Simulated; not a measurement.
# From PBE to G0W0: HfSSe/HfSSe (1T bilayer)

Wanted: the fundamental gap of HfSSe/HfSSe (1T bilayer) with a many-body correction, and what it costs.

Main program and level: unnamed code; PBE, then G0W0 on it, plane waves, PAW.

Report form: the programs' logs are mostly left out.

## Step 1: Set-up

The cell holds 6 atoms: 2 Hf, 2 S and 2 Se. Cell: a = 3.675 Å, b = 3.675 Å, c = 41.100 Å, α = 90.0°, β = 90.0°, γ = 120.0°. Regions: layer 1 (HfSSe), 3 atoms (1 Hf, 1 S and 1 Se); layer 2 (HfSSe), 3 atoms (1 Hf, 1 S and 1 Se). Vacuum lies along c.

The structure was relaxed with PBE-D3(BJ). The runs that relaxed it are not among those shown. Spin-orbit coupling is left out unless a step names it. The Coulomb interaction is cut off across the vacuum.

## Step 2: The PBE band structure

The cheap functional maps the bands first; the places of the edges decide which points the dearer methods must see.

This step: DFT, PBE, plane waves, PAW; PAW set soft_1.

Contents of input.yaml:

```yaml
crystal:
  lattice:
    - [3.6753559901, 0.0, 0.0]
    - [-1.837677995, 3.1829516553, 0.0]
    - [0.0, 0.0, 41.1]
  atoms:
    - { symbol: Hf, position: [0.0, 0.0, 0.4308815374] }
    - { symbol: S, position: [0.3333333333, 0.6666666667, 0.4648873815] }
    - { symbol: Se, position: [0.6666666667, 0.3333333333, 0.3911806764] }
    - { symbol: Hf, position: [0.0, 0.0, 0.5691184626] }
    - { symbol: S, position: [0.6666666667, 0.3333333333, 0.5351126185] }
    - { symbol: Se, position: [0.3333333333, 0.6666666667, 0.6088193236] }
  periodic: [true, true, false]
kpoints:
  mp_grid: { grid: [6, 6, 1] }
  band_path:
    path:
      - [0, 0, 0]
      - [0.5, 0, 0]
      - [0.3333333333333, 0.3333333333333, 0]
      - [0, 0, 0]
    npoints: 10
hamiltonian:
  xc: pbe
  pseudopotentials: { kind: paw, paw: { folder: soft_1 } }
scf:
  occupations: { method: fermi_dirac, width: 0.02 }
  n_extra_bands: 6
output:
  eigenvalues: true
  write_density: true
  write_potential: true
  elf: true
  volumetric_format: npy
```

The run is started by

```
> dft run input.yaml --threads 4 --pin off --max-ram 17510MiB --backend cpu --events-out ev --progress --plain --runs-dir out
```

Run time: 9.1 s. Hardware: 4 threads of Arm Neoverse V1, shared host; peak memory 1 GiB.

This step gave:

| Quantity | Value |
| --- | --- |
| filled bands | 48 |
| gap | 0.6563 eV |
| valence top at | Γ |
| conduction bottom at | M |
| least direct gap | 1.544 eV |
| cell height | 41.10 Å |
| thickness between outer atoms | 8.945 Å |
| ionisation potential (top face) | 5.707 eV |
| electron affinity (top face) | 5.050 eV |

The gap is indirect, with the least direct gap 0.89 eV higher.

Electronic bands along the path, in eV, zero at the top of the highest nominally filled band:

| point | band 45 | band 46 | band 47 | band 48 | band 49 | band 50 | band 51 | band 52 |
| --- | --- | --- | --- | --- | --- | --- | --- | --- |
| Γ | -0.07 | -0.07 | 0.00 | 0.00 | 1.54 | 1.54 | 1.58 | 1.58 |
| halfway | -1.09 | -1.01 | -0.94 | -0.80 | 1.11 | 1.12 | 2.79 | 2.84 |
| M | -1.85 | -1.47 | -1.20 | -1.12 | 0.66 | 0.73 | 3.52 | 3.53 |
| halfway | -2.21 | -2.14 | -1.77 | -1.66 | 1.52 | 1.62 | 3.22 | 3.24 |
| K | -2.36 | -2.12 | -2.12 | -2.11 | 2.21 | 2.40 | 2.86 | 2.86 |
| halfway | -1.66 | -1.64 | -1.02 | -0.94 | 1.73 | 1.81 | 2.13 | 2.32 |
| Γ | -0.07 | -0.07 | 0.00 | 0.00 | 1.54 | 1.54 | 1.58 | 1.58 |

Valence density in the ca plane at fractional y = 0.333, with atoms of Se and S within 0.2 Å of it. It is the smooth field of the valence electrons, not physical close to the nuclei.

Ten steps, logarithmic in the rise over the least value, from '0' (0 e/Å³) to '9' (29 e/Å³), each cell a mean:
```
22111001000000122211100110000000000000000000
53210000000001233321000000000000000000000000
95210000000001332321000000000000000000000000
96210000000001332321000000000000000000000000
63210000000001233321000000000000000000000000
22110000000000122211000110000000000000000000
11111111110000011111111111000000000000000000
00111112210000000011111221100000000000000000
00111222211000000011111221100000000000000000
11111111110000011111111111000000000000000000
```
Columns run along c (16.0 Å, from fractional 0.39 to 0.78 of the cell), rows up along a (3.7 Å). Atoms in or near the plane, at fractional coordinates: S at (0.54, 0.67).

ELF in the ca plane at fractional y = 0.333, with atoms of Se and S within 0.2 Å of it. It is the smooth field of the valence electrons, not physical close to the nuclei.

Ten even steps from '0' (0.00) to '9' (0.87), each cell a mean:
```
88631135542015899963113555421000000000000000
78863111110038987886311221100000000000000000
26774100000069941487410000000000000000000000
25774100000069940487410000000000000000000000
67863111110048986886311221100000000000000000
88741124542016999973113554321000000000000000
76311147875102577531114787753100000000000000
32111248997300122101125888875210000000000000
22111248997300011101225898875210000000000000
75311147886101466521125788763100000000000000
```
Columns run along c (16.0 Å, from fractional 0.39 to 0.78 of the cell), rows up along a (3.7 Å). Atoms in or near the plane, at fractional coordinates: S at (0.54, 0.67).

## Step 3: G0W0 on the 6×6×1 mesh

G0W0 replaces the xc potential by the self-energy, built once from these orbitals. Only a window of levels is corrected, while the sums run over the empty bands that the input names. This step takes PAW set soft_1 files.

This step: G0W0 on PBE, plane waves, PAW; PAW set soft_1.

input.yaml, the sections that differ from step 2:

```yaml
kpoints:
  mp_grid: { grid: [6, 6, 1] }
scf:
  occupations: { method: fixed }
  convergence: { dr2_threshold: 1.0e-10 }
gw:
  n_empty_bands: 709
  ecut_chi: 75.0
  qp_bands: [v2, c2]
  qp_kpoints: band_edges
  screening: { model: contour_deformation }
# crystal, hamiltonian: as in step 2
# output: removed
```

It took 12 min on 4 threads; peak memory 6.2 GiB; 49 min of CPU time.

Numbers from this step:

| Quantity | Value |
| --- | --- |
| bands summed | 757 |
| plane waves in the screening matrix | 749 |
| q-points in the mesh | 36 |
| G0W0 gap on the mesh | 1.462 eV |
| k of the valence top | 0, 0, 0 |
| k of the conduction bottom | 0, -0.5, 0 |
| starting gap on the mesh | 0.6564 eV |
| Z at the valence top | 0.7279 |
| Z at the conduction bottom | 0.7313 |
| least direct G0W0 gap on the computed points | 2.466 eV |

The gap on the mesh goes from 0.66 eV to 1.46 eV, a correction of +0.81 eV. Between the two edge states, bare exchange in place of the xc potential would open the gap by 6.18 eV, and correlation takes back 5.37 eV.

Limits: finite bands, cutoff and mesh; coarse mesh for a sheet; no spin-orbit coupling. v1 is the top filled band, c1 the lowest empty one. The levels before and after the correction (eV, zero at the valence-band top of each column):

|  | conduction bottom | valence top |
| --- | --- | --- |
| Kohn-Sham | 0.66 | 0.00 |
| G0W0 | 1.46 | 0.00 |

|  | level | occupation | energy (eV) |
| --- | --- | --- | --- |
| Kohn-Sham | Γ v2-v1 | 2 | 0.000 |
| Kohn-Sham | Γ c1-c2 | 0 | 1.544 |
| Kohn-Sham | (0 -0.5 0) v2 | 2 | -1.204 |
| Kohn-Sham | (0 -0.5 0) v1 | 2 | -1.122 |
| Kohn-Sham | (0 -0.5 0) c1 | 0 | 0.656 |
| Kohn-Sham | (0 -0.5 0) c2 | 0 | 0.734 |
| G0W0 | Γ v2-v1 | 2 | 0.000 |
| G0W0 | Γ c1-c2 | 0 | 2.466 |
| G0W0 | (0 -0.5 0) v2 | 2 | -1.310 |
| G0W0 | (0 -0.5 0) v1 | 2 | -1.225 |
| G0W0 | (0 -0.5 0) c1 | 0 | 1.462 |
| G0W0 | (0 -0.5 0) c2 | 0 | 1.547 |

How the two edges are built up, in eV (the quasiparticle level is the starting level plus Σx plus Σc less Vxc):

| run | edge | start | Σx | Σc | Vxc | Z | QP |
| --- | --- | --- | --- | --- | --- | --- | --- |
| G0W0 | valence top | -5.71 | -18.11 | 1.54 | -16.18 | 0.73 | -6.09 |
| G0W0 | conduction bottom | -5.05 | -10.20 | -3.83 | -14.45 | 0.73 | -4.63 |

## Step 4: Spin-orbit coupling

The many-body steps leave out spin-orbit coupling, so its effect is taken from a two-component run, with twice the bands.

This step: DFT, PBE with spin-orbit coupling, plane waves, PAW; PAW set soft_1.

Edit input.yaml of step 3 so:

```diff
@@ -15,13 +15,19 @@
   mp_grid: { grid: [6, 6, 1] }
+  band_path:
+    path: [[0.0, 0.0, 0.0], [0.5, 0.0, 0.0], [0.3333333333, 0.3333333333, 0.0]]
+    npoints: 1
 hamiltonian:
   xc: pbe
-  pseudopotentials: { kind: paw, paw: { folder: soft_1 } }
+  pseudopotentials: { kind: paw_fr, paw: { folder: soft_1 } }
 scf:
-  occupations: { method: fixed }
-  convergence: { dr2_threshold: 1.0e-10 }
-gw:
-  n_empty_bands: 709
-  ecut_chi: 75.0
-  qp_bands: [v2, c2]
-  qp_kpoints: band_edges
-  screening: { model: contour_deformation }
+  occupations: { method: fermi_dirac, width: 0.02 }
+  n_extra_bands: 12
+magnetization:
+  noncollinear: true
+  spin_orbit: true
+output:
+  eigenvalues: true
+  write_density: true
+  write_potential: true
+  elf: true
+  volumetric_format: npy
```

It took 56 s on 4 threads; peak memory 3.1 GiB; 3.6 min of CPU time.

This step gave:

- gap: 0.5281 eV
- valence top at: Γ
- conduction bottom at: M
- least direct gap: 1.390 eV
- cell height: 41.10 Å
- thickness between outer atoms: 8.945 Å
- ionisation potential (top face): 5.563 eV
- electron affinity (top face): 5.035 eV

The gap stands −0.13 eV against PBE.

With spin-orbit coupling the PBE gap goes from 0.656 eV to 0.528 eV, a change of −0.128 eV, read at the same corners and edge points and on the mesh. Added to the G0W0 gap, 1.462 eV, it gives 1.334 eV.

## Step 5: What came out

```
PBE gap                    : 0.66 eV, indirect
G0W0 gap on the mesh       : 1.46 eV, from k = Γ to k = (0.000, -0.500, 0.000)
with the spin-orbit change : 1.33 eV
GW settings                : 6×6×1 mesh, 709 empty bands, screening to 75 eV, PAW set soft_1 files
known limits               : not at the basis limit; coarse mesh for a sheet
```

The correction moves the gap on the mesh from 0.66 eV to 1.46 eV (+0.81 eV): the valence edge shifts by −0.38 eV and the conduction edge by +0.42 eV on the run's own scale; in a sheet such absolute shifts are far from their band limit. Z is 0.73 and 0.73 at the edges, as usual for well-defined quasiparticles. The GW step took 12 min, about 82 times the 9.1 s of the PBE step. The run is at finite bands, cutoff and mesh; with a second rung (334 bands and 41 eV gave 1.37 eV, 757 bands and 75 eV 1.46 eV), a line in one over the bands estimates the limit at 1.53 eV on this mesh. The mesh in the plane is coarse for a sheet; gap and any exciton binding can still move on denser ones.

[Paths, hosts, dates, memory and timing lines, banners, echoed tables and standing remarks are left out of the program output.]

[Logs are printed without paths, hosts, clocks, repeated set-up lines and the standing remarks that a program may print on its own settings, such as how far it seeks lower states.]

[Runs of the session that timed out or met a known fault of the program may be left out.]

[Cells called generated may have been cut or substituted from an entry of the Crystallography Open Database or the Materials Project.]

[Hosts, paths, dates, database ids (printed as entryN), source tags and the programs' standing remarks are cut or masked in the printed files.]
